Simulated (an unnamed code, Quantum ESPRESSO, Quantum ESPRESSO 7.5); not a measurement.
# Work function of Y(0001), 4 layers, one monolayer of Ga on fcc sites

Wanted: work functions and the surface dipole of Y(0001), 4 layers, one monolayer of Ga on fcc sites at several levels.

Method: plane-wave DFT, PBE, GBRV ultrasoft pseudopotentials (geometry and cross-check by the unnamed code with PAW datasets; geometry under PBE), in Quantum ESPRESSO 7.5.

Report form: the programs' logs are mostly left out.

## (1) Set-up

The cell holds 5 atoms: 4 Y and 1 Ga. Cell: a = 3.650 Å, b = 3.650 Å, c = 27.601 Å, α = 90.0°, β = 90.0°, γ = 60.0°. It derives from Y. Vacuum lies along c.

Coordinates:

```cif
data_structure
_symmetry_space_group_name_H-M 'P 1'
_symmetry_Int_Tables_number 1
_cell_length_a 3.6500
_cell_length_b 3.6500
_cell_length_c 27.6012
_cell_angle_alpha 90.000
_cell_angle_beta 90.000
_cell_angle_gamma 60.000
_cell_volume 318.45
loop_
_atom_site_label
_atom_site_type_symbol
_atom_site_fract_x
_atom_site_fract_y
_atom_site_fract_z
_atom_site_occupancy
Y1 Y 0.66667 0.66667 0.30071 1
Y2 Y 0.00000 0.00000 0.40459 1
Y3 Y 0.66667 0.66667 0.50846 1
Y4 Y 0.00000 0.00000 0.61234 1
Ga5 Ga 0.33333 0.33333 0.69569 1
```

## (2) Geometry from the unnamed code

A relaxation in the unnamed code fixes the structure of this slab for the runs on it.

Input file input.yaml:

```yaml
crystal:
  lattice:
    - [3.65, 0.0, 0.0]
    - [1.825, 3.1609927238, 0.0]
    - [0.0, 0.0, 27.601225]
  atoms:
    - { symbol: "Y", position: [0.6666666667, 0.6666666667, 0.3007112909] }
    - { symbol: "Y", position: [0.0, 0.0, 0.4045862095] }
    - { symbol: "Y", position: [0.6666666667, 0.6666666667, 0.5084611281] }
    - { symbol: "Y", position: [0.0, 0.0, 0.6123360467] }
    - { symbol: Ga, position: [0.3333333333, 0.3333333333, 0.6956937684] }
kpoints:
  mp_grid: { grid: [6, 6, 1] }
hamiltonian:
  xc: pbe
scf:
  occupations: { method: fermi_dirac, width: 0.1 }
  convergence: { dr2_threshold: 1.0e-08 }
efield:
  axis: 3
  dipole_correction: true
  ramp_position: 0.97
  ramp_width: 0.04
relax:
  f_tol: 0.01
  constraints: [{ sites: [0, 1] }]
output:
  write_potential: true
  write_density: true
  volumetric_format: npy
```

Command:

```sh
$ dft run input.yaml --threads 4 --pin off --max-ram 8192MiB --backend cpu --events-out ev --progress --plain --runs-dir out
```

Elapsed: 12 s, on 4 threads of Arm Neoverse N1, shared host; peak memory 0.63 GiB; 46 s of CPU time.

The steps of the relaxation:

```csv
step,energy less that of the first step (eV),largest force component (eV/Å)
1,0.0000,0.3226
2,-0.0162,0.0286
3,-0.0164,0.0049
```

The atoms that moved most (Å):

```csv
atom,dx,dy,dz,length
Ga5,0.000,0.000,-0.071,0.071
Y4,0.000,0.000,0.041,0.041
```

Final coordinates:

```cif
data_structure
_symmetry_space_group_name_H-M 'P 1'
_symmetry_Int_Tables_number 1
_cell_length_a 3.6500
_cell_length_b 3.6500
_cell_length_c 27.6012
_cell_angle_alpha 90.000
_cell_angle_beta 90.000
_cell_angle_gamma 60.000
_cell_volume 318.45
loop_
_atom_site_label
_atom_site_type_symbol
_atom_site_fract_x
_atom_site_fract_y
_atom_site_fract_z
_atom_site_occupancy
Y1 Y 0.66667 0.66667 0.30071 1
Y2 Y 0.00000 0.00000 0.40459 1
Y3 Y 0.66667 0.66667 0.50833 1
Y4 Y 0.00000 0.00000 0.61383 1
Ga5 Ga 0.33333 0.33333 0.69311 1
```

The relaxation lowers the energy by 3 meV an atom. Held were the atoms numbered 1 and 2; the forces quoted are those on the free ones.

This step gave:

- free energy: -19176.6483 eV
- energy at zero smearing: -19176.4978 eV
- smearing term TS: 0.3009 eV
- Fermi energy: 2.530 eV
- symmetry operations: 6
- work function of the upper face: 4.110 eV
- work function of the lower face: 3.375 eV
- dipole along the normal: -0.04685 e·Å

## (3) Ground state

A dipole correction (tefield, dipfield, eamp = 0) lets each face keep its own vacuum level; its ramp sits in the vacuum at emaxpos, and symmetry is switched off.

Level of this step: plane-wave DFT, PBE, GBRV ultrasoft pseudopotentials (Quantum ESPRESSO 7.5).

Input file scf.in:

```
&control
  prefix = 'scf'
  outdir = './out'
  pseudo_dir = './pseudo'
  calculation = 'scf'
  tprnfor = .true.
  tefield = .true.
  dipfield = .true.
/
&system
  ibrav = 0
  nat = 5
  ntyp = 2
  ecutwfc = 40
  ecutrho = 200
  occupations = 'smearing'
  smearing = 'mv'
  degauss = 0.02
  edir = 3
  emaxpos = 0.97
  eopreg = 0.04
  eamp = 0.0
/
&electrons
  conv_thr = 1e-07
  mixing_beta = 0.4
  electron_maxstep = 120
  mixing_mode = 'local-TF'
/
ATOMIC_SPECIES
  Y   88.9058  y_pbe_v1.4.uspp.F.UPF
  Ga  69.7230  ga_pbe_v1.4.uspp.F.UPF
CELL_PARAMETERS angstrom
  3.64999999999238 0.00000000000000 0.00000000000000
  1.82499999999619 3.16099272380660 0.00000000000000
  0.00000000000000 0.00000000000000 27.60122500000000
ATOMIC_POSITIONS crystal
  Y   0.666666666667 0.666666666667 0.300711290900
  Y   -0.000000000000 -0.000000000000 0.404586209500
  Y   0.666666666667 0.666666666667 0.508327584419
  Y   -0.000000000000 -0.000000000000 0.613830773376
  Ga  0.333333333333 0.333333333333 0.693105219509
K_POINTS automatic
  6 6 1 0 0 0
```

Command:

```sh
$ OMP_NUM_THREADS=1 mpirun -n 4 pw.x -nk 2 -in scf.in > scf.out
```

This step gave:

| Item | Value |
| --- | --- |
| free energy | -10701.1356 eV |
| Fermi energy | 2.716 eV |
| dipole along the normal | -0.05072 e·Å |

By routine:

```csv
routine,calls
PWSCF,1
electrons,1
c_bands,73
cegterg,740
h_psi,3620
fftw,180650
vloc_psi,3620
sum_band,73
mix_rho,73
calbec,4390
h_psi:calbec,3620
add_vuspsi,3620
newd,74
s_psi,3620
```

The run needed 73 iterations to bring the estimated error under 1e-07 Ry; the largest force on any atom, held or free, is 0.18 eV/Å.

## (4) Electrostatic potential

plot_num = 11 writes the bare and Hartree potential. It leaves out exchange and correlation, which fade slowly, so it flattens close to the surface.

Input file pot.in:

```
&inputpp
  prefix = 'scf'
  outdir = './out'
  filplot = 'pot.dat'
  plot_num = 11
/
```

Command:

```sh
$ OMP_NUM_THREADS=1 mpirun -n 4 pp.x -in pot.in > pot.out
```

This step gave:

* work function of the upper face: 4.101 eV
* slope of the potential above: 1.59e-4 eV/Å
* upper vacuum line continued to the top atoms, over the Fermi level: 4.100 eV
* work function of the lower face: 3.304 eV
* slope of the potential below: -0.001810 eV/Å
* lower vacuum line continued to the bottom atoms, over the Fermi level: 3.294 eV

The potential energy, planar mean oscillates, so the rows of the table below give means over windows of 2.88 Å about each position, cut where the curve ends. Its maxima inside the range that stand out by 2 % of the span (Å: eV): 9.8: 0.928, 12.7: 0.709, 15.5: 0.897, 18.2: -0.963, 26.1: 4.10. Its minima: 8.3: -20.5, 11.2: -20.0, 14.0: -20.1, 16.9: -19.8, 19.1: -7.84.

Electrostatic potential energy of an electron, with the sawtooth; zero at the Fermi level. Potential energy, planar mean against z; means over each step:

```csv
z (Å),"potential energy, planar mean (eV)"
1.44,3.32
4.32,3.25
7.20,-5.30
10.08,-7.35
12.96,-7.48
15.84,-7.12
18.72,-4.42
21.60,3.79
24.48,4.10
27.36,3.98
```

Electrostatic potential energy in the ca plane at fractional y = 0.667, with atoms of Y within 0.2 Å of it. With pseudopotentials it is smooth inside the atoms' cores, unlike the true potential.

Ten even steps from '0' (-45 eV) to '9' (4 eV), each cell a mean:
```
99888899876456899988889999999999999999999999
99999999851003789999999999999999999999999999
99999999730000689999999999999999999999999999
99999999730000589999999999999999999999999999
99999999851003789999999999999999999999999999
99888999875446899988899999999999999999999999
98877899988888999887788988899999999999999999
98767789999999999876778888889999999999999999
98766789999999999876778888889999999999999999
98877889998888999887788988899999999999999999
```
Columns run along c (16.0 Å, from fractional 0.36 to 0.94 of the cell; values clipped at the 3rd and 97th percentile), rows up along a (3.6 Å). Atoms in or near the plane, at fractional coordinates: Y at (0.51, 0.67).

The vacuum is flat to 1.8 meV/Å, so its level is well defined. Inside the slab the curve depends on the local part of the pseudopotentials; only the vacuum level has a meaning of its own.

## (5) Planar and running averages

average.x takes the planar mean and smooths it over a window of one repeat.

Input file avg.in:

```
1
pot.dat
1.0
385
3
5.4179865288
```

Command:

```sh
$ OMP_NUM_THREADS=1 average.x < avg.in > avg.out
```

The potential energy (planar mean) oscillates, so the rows of the table below give means over windows of 2.87 Å about each position, cut where the curve ends. Its maxima inside the range that stand out by 2 % of the span (Å: eV): 9.8: 0.940, 12.6: 0.730, 15.5: 0.909, 18.2: -0.980, 26.5: 4.10. Its minima: 8.3: -20.4, 11.2: -20.0, 14.1: -20.1, 16.9: -19.9, 19.1: -7.85.

Electrostatic potential energy of an electron, with the sawtooth; zero at the Fermi level; window 2.8671 Å. Table of potential energy by z; means over each step:

```csv
z (Å),planar mean (eV),running mean (eV)
1.44,3.32,3.37
4.30,3.26,3.17
7.17,-5.14,-3.81
10.04,-7.33,-7.39
12.91,-7.46,-7.43
15.78,-7.08,-7.28
18.65,-4.79,-5.05
21.52,3.73,2.97
24.39,4.10,4.10
27.26,3.98,3.88
```

Where the running mean is not flat inside, average.x's window, rounded to the grid, doesn't match the spacings there.

## (6) Valence density

plot_num = 0 writes the valence density.

Input file rho.in:

```
&inputpp
  prefix = 'scf'
  outdir = './out'
  filplot = 'rho.dat'
  plot_num = 0
/
```

Command:

```sh
$ OMP_NUM_THREADS=1 mpirun -n 4 pp.x -in rho.in > rho.out
```

Read from the output:

* electrons by integration: 63.00 e

The valence density, planar mean oscillates, so the rows of the table below give means over windows of 2.88 Å about each position, cut where the curve ends. Its maxima inside the range that stand out by 2 % of the span (Å: e/Å³): 8.3: 0.614, 11.2: 0.615, 14.0: 0.614, 17.0: 0.621, 19.1: 2.46. Its minima: 9.8: 0.103, 12.5: 0.100, 15.5: 0.0958, 18.1: 0.152.

Mean over planes. Valence density, planar mean against z; means over each step:

```csv
z (Å),"valence density, planar mean (e/Å³)"
1.44,3.4e-6
4.32,0.00112
7.20,0.235
10.08,0.335
12.96,0.334
15.84,0.326
18.72,0.655
21.60,0.0102
24.48,9.0e-6
```

Valence density in the ca plane at fractional y = 0.667, with atoms of Y within 0.2 Å of it. It is the smooth field of the valence electrons, not physical close to the nuclei.

Ten steps, logarithmic in the rise over the least value, from '0' (0.0 e/Å³) to '9' (2.9 e/Å³), each cell a mean:
```
33333333346775433333333333322100000000000000
33333333469998533333332222221100000000000000
33333333489899633333322222211000000000000000
33333333489899643333322222211000000000000000
33333333469998533333332222221100000000000000
33333333346776433333333333322100000000000000
33444333334443333344443344432100000000000000
33455433333333333345544445432100000000000000
33455433333333333355544445432100000000000000
33454433333433333345443344432100000000000000
```
Columns run along c (16.0 Å, from fractional 0.36 to 0.94 of the cell), rows up along a (3.6 Å). Atoms in or near the plane, at fractional coordinates: Y at (0.51, 0.67).

The density integrates to 63.000 electrons, as the 63 of the input ask.

## (7) Projections on atomic orbitals

Projections on atomic orbitals tell which layers and orbitals hold the states near the zero of energy.

Input file pdos.in:

```
&projwfc
  prefix = 'scf'
  outdir = './out'
  filpdos = 'pdos'
  Emin = -5.284
  Emax = 6.716
  DeltaE = 0.1
  ngauss = 0
  degauss = 0.01
/
```

Command:

```sh
$ OMP_NUM_THREADS=1 mpirun -n 4 projwfc.x -in pdos.in > pdos.out
```

Read from the output:

* spilling of the projection: 7.00e-4

Projected DOS an atom over height of the atomic layer and energy from the Fermi level. Columns are the atomic layers from the bottom up.

Ten even steps from '_' (0.00 states/eV) to '@' (3.63 states/eV), each cell a mean:
```
--::----::
@@--==::..
++++++++::
--------::
::::::::..
------::..
....::....
........__
__..______
..________
__________
__________
__________
__________
______..--
__________
______....
__________
______....
__________
__________
__________
```
Columns: height of the atomic layer (Å) from 8.3 to 19.1 (not evenly spaced); rows upwards: energy from the Fermi level (eV) from -8.00 to 0.800.

The atomic orbitals miss 0.1 % of the occupied states; for empty states the projections can miss much more.

## (8) SCF with pw.x: open boundaries by the effective screening medium

The effective screening medium with bc1 puts vacuum on both sides and removes the images along the normal. The slab must sit about z = 0, symmetry is kept, and the .esm1 file holds the planar potential.

Input file esm.in:

```
&control
  prefix = 'esm'
  outdir = './out'
  pseudo_dir = './pseudo'
  calculation = 'scf'
  tprnfor = .true.
/
&system
  ibrav = 0
  nat = 5
  ntyp = 2
  ecutwfc = 40
  ecutrho = 200
  occupations = 'smearing'
  smearing = 'mv'
  degauss = 0.02
  assume_isolated = 'esm'
  esm_bc = 'bc1'
/
&electrons
  conv_thr = 1e-07
  mixing_beta = 0.4
  electron_maxstep = 120
  mixing_mode = 'local-TF'
/
ATOMIC_SPECIES
  Y   88.9058  y_pbe_v1.4.uspp.F.UPF
  Ga  69.7230  ga_pbe_v1.4.uspp.F.UPF
CELL_PARAMETERS angstrom
  3.64999999999238 0.00000000000000 0.00000000000000
  1.82499999999619 3.16099272380660 0.00000000000000
  0.00000000000000 0.00000000000000 27.60122500000000
ATOMIC_POSITIONS crystal
  Y   0.666666666667 0.666666666667 -0.196196964305
  Y   -0.000000000000 -0.000000000000 -0.092322045705
  Y   0.666666666667 0.666666666667 0.011419329214
  Y   -0.000000000000 -0.000000000000 0.116922518172
  Ga  0.333333333333 0.333333333333 0.196196964305
K_POINTS automatic
  6 6 1 0 0 0
```

Command:

```sh
$ OMP_NUM_THREADS=1 mpirun -n 4 pw.x -nk 2 -in esm.in > esm.out
```

Numbers from this step:

* Fermi energy: -3.703 eV
* vacuum line at the lower end of the cell, over the Fermi level: 3.317 eV
* vacuum line at the upper end of the cell, over the Fermi level: 4.090 eV

The potential energy, planar mean oscillates, so the rows of the table below give means over windows of 2.88 Å about each position, cut where the curve ends. Its maxima inside the range that stand out by 2 % of the span (Å: eV): -4.0: 0.928, -1.1: 0.721, 1.7: 0.882, 4.5: -0.982. Its minima: -5.4: -20.4, -2.5: -20.0, 0.3: -20.1, 3.2: -19.9, 5.4: -7.87.

Electrostatic potential energy of an electron; zero at the Fermi level. The potential energy, planar mean by z; means over each step:

z (Å), potential energy, planar mean (eV) and a bar from the least value:
```
   -12.36        3.3 ############################
    -9.48        3.3 ############################
    -6.60       -4.7 #######
    -3.72       -7.4 
    -0.84       -7.5 
     2.04       -7.1 #
     4.92       -5.0 #######
     7.80        3.7 #############################
    10.68        4.1 ##############################
    13.56        4.1 ##############################
```

The vacuum levels are read from the outermost 0.7 Å of the cell on either side.

The run needed 118 iterations to bring the estimated error under 1e-07 Ry; the largest force on any atom, held or free, is 0.17 eV/Å.

The upper level is 4.090 eV against 4.101 eV from the periodic run.

## (9) SCF with pw.x: revPBE, GBRV ultrasoft

The geometry stays; functional or pseudopotentials change.

Level of this step: plane-wave DFT, revPBE, GBRV ultrasoft pseudopotentials made under PBE (Quantum ESPRESSO 7.5). input_dft overrides the functional of the files.

gbrv-revpbe.in is the input of step 8 with these lines changed:

```diff
@@ -1,3 +1,3 @@
 &control
-  prefix = 'esm'
+  prefix = 'gbrv-revpbe'
   outdir = './out'
@@ -13,2 +13,3 @@
   ecutrho = 200
+  input_dft = 'revpbe'
   occupations = 'smearing'
```

Command:

```sh
$ OMP_NUM_THREADS=1 mpirun -n 4 pw.x -nk 2 -in gbrv-revpbe.in > gbrv-revpbe.out
```

Numbers from this step:

- free energy: -10704.3450 eV
- Fermi energy: -3.603 eV
- vacuum line at the lower end of the cell, over the Fermi level: 3.231 eV
- vacuum line at the upper end of the cell, over the Fermi level: 3.974 eV

The potential energy, planar mean oscillates, so the rows of the table below give means over windows of 2.88 Å about each position, cut where the curve ends. Its maxima inside the range that stand out by 2 % of the span (Å: eV): -4.0: 0.865, -1.1: 0.659, 1.7: 0.815, 4.5: -1.07. Its minima: -5.4: -20.5, -2.5: -20.0, 0.3: -20.1, 3.2: -19.9, 5.4: -7.95.

Electrostatic potential energy of an electron; zero at the Fermi level. Table of potential energy, planar mean by z; means over each step:

```csv
z (Å),"potential energy, planar mean (eV)"
-12.36,3.23
-9.48,3.19
-6.60,-4.80
-3.72,-7.43
-0.84,-7.56
2.04,-7.17
4.92,-5.05
7.80,3.59
10.68,3.97
13.56,3.97
```

The upper face goes from 4.090 eV (PBE, GBRV) to 3.974 eV, a change of -0.116 eV.

## (10) Self-consistent run: PBEsol, PseudoDojo norm-conserving

Level of this step: plane-wave DFT, PBEsol, PseudoDojo norm-conserving pseudopotentials (Quantum ESPRESSO 7.5).

dojo-pbesol.in is the input of step 9 with these lines changed:

```diff
@@ -1,3 +1,3 @@
 &control
-  prefix = 'gbrv-revpbe'
+  prefix = 'dojo-pbesol'
   outdir = './out'
@@ -11,5 +11,4 @@
   ntyp = 2
-  ecutwfc = 40
-  ecutrho = 200
-  input_dft = 'revpbe'
+  ecutwfc = 72
+  ecutrho = 288
   occupations = 'smearing'
@@ -27,4 +26,4 @@
 ATOMIC_SPECIES
-  Y   88.9058  y_pbe_v1.4.uspp.F.UPF
-  Ga  69.7230  ga_pbe_v1.4.uspp.F.UPF
+  Y   88.9058  Y.dojo-sr-pbesol-0.4.1-standard.upf
+  Ga  69.7230  Ga.dojo-sr-pbesol-0.4.1-standard.upf
 CELL_PARAMETERS angstrom
```

Command:

```sh
$ OMP_NUM_THREADS=1 mpirun -n 4 pw.x -nk 2 -in dojo-pbesol.in > dojo-pbesol.out
```

This step gave:

* free energy: -6515.0459 eV
* Fermi energy: -3.763 eV
* vacuum line at the lower end of the cell, over the Fermi level: 3.362 eV
* vacuum line at the upper end of the cell, over the Fermi level: 4.163 eV

The potential energy, planar mean oscillates, so the rows of the table below give means over windows of 2.88 Å about each position, cut where the curve ends. Its maxima inside the range that stand out by 2 % of the span (Å: eV): -4.0: 1.05, -1.1: 0.841, 1.7: 1.00, 4.5: -0.851. Its minima: -5.5: -20.3, -2.6: -19.8, 0.3: -20.0, 3.3: -19.8, 5.4: -7.62.

Electrostatic potential energy of an electron; zero at the Fermi level. The potential energy, planar mean by z; means over each step:

```csv
z (Å),"potential energy, planar mean (eV)"
-12.36,3.36
-9.48,3.32
-6.60,-4.52
-3.72,-7.04
-0.84,-7.17
2.04,-6.78
4.92,-4.54
7.80,3.79
10.68,4.16
13.56,4.16
```

The upper face goes from 4.090 eV (PBE, GBRV) to 4.163 eV, a change of +0.073 eV.

## (11) Ground state: RPBE, GBRV ultrasoft

Level of this step: plane-wave DFT, RPBE, GBRV ultrasoft pseudopotentials made under PBE (Quantum ESPRESSO 7.5). input_dft overrides the functional of the files.

gbrv-rpbe.in is the input of step 10 with these lines changed:

```diff
@@ -1,3 +1,3 @@
 &control
-  prefix = 'dojo-pbesol'
+  prefix = 'gbrv-rpbe'
   outdir = './out'
@@ -11,4 +11,5 @@
   ntyp = 2
-  ecutwfc = 72
-  ecutrho = 288
+  ecutwfc = 40
+  ecutrho = 200
+  input_dft = 'rpbe'
   occupations = 'smearing'
@@ -26,4 +27,4 @@
 ATOMIC_SPECIES
-  Y   88.9058  Y.dojo-sr-pbesol-0.4.1-standard.upf
-  Ga  69.7230  Ga.dojo-sr-pbesol-0.4.1-standard.upf
+  Y   88.9058  y_pbe_v1.4.uspp.F.UPF
+  Ga  69.7230  ga_pbe_v1.4.uspp.F.UPF
 CELL_PARAMETERS angstrom
```

Command:

```sh
$ OMP_NUM_THREADS=1 mpirun -n 4 pw.x -nk 2 -in gbrv-rpbe.in > gbrv-rpbe.out
```

The run ended without convergence. The estimated SCF accuracy went from 1.87e+03 Ry in the first cycle kept to 0.638 Ry at best and 15.6 Ry in the last.

More iterations help only where the error still falls; otherwise the mixing, the start or the set-up has to change.

[end of part 1 of 2]

[Logs are printed without paths, hosts, clocks, repeated set-up lines and the standing remarks that a program may print on its own settings, such as how far it seeks lower states.]

[Hosts, paths, dates, database ids (printed as entryN), source tags and the programs' standing remarks are cut or masked in the printed files.]

[Maps of the electrostatic potential energy from the unnamed code leave out the sawtooth potential of an applied field or a dipole correction, so their vacuum need not be flat; planar profiles and work functions include it.]
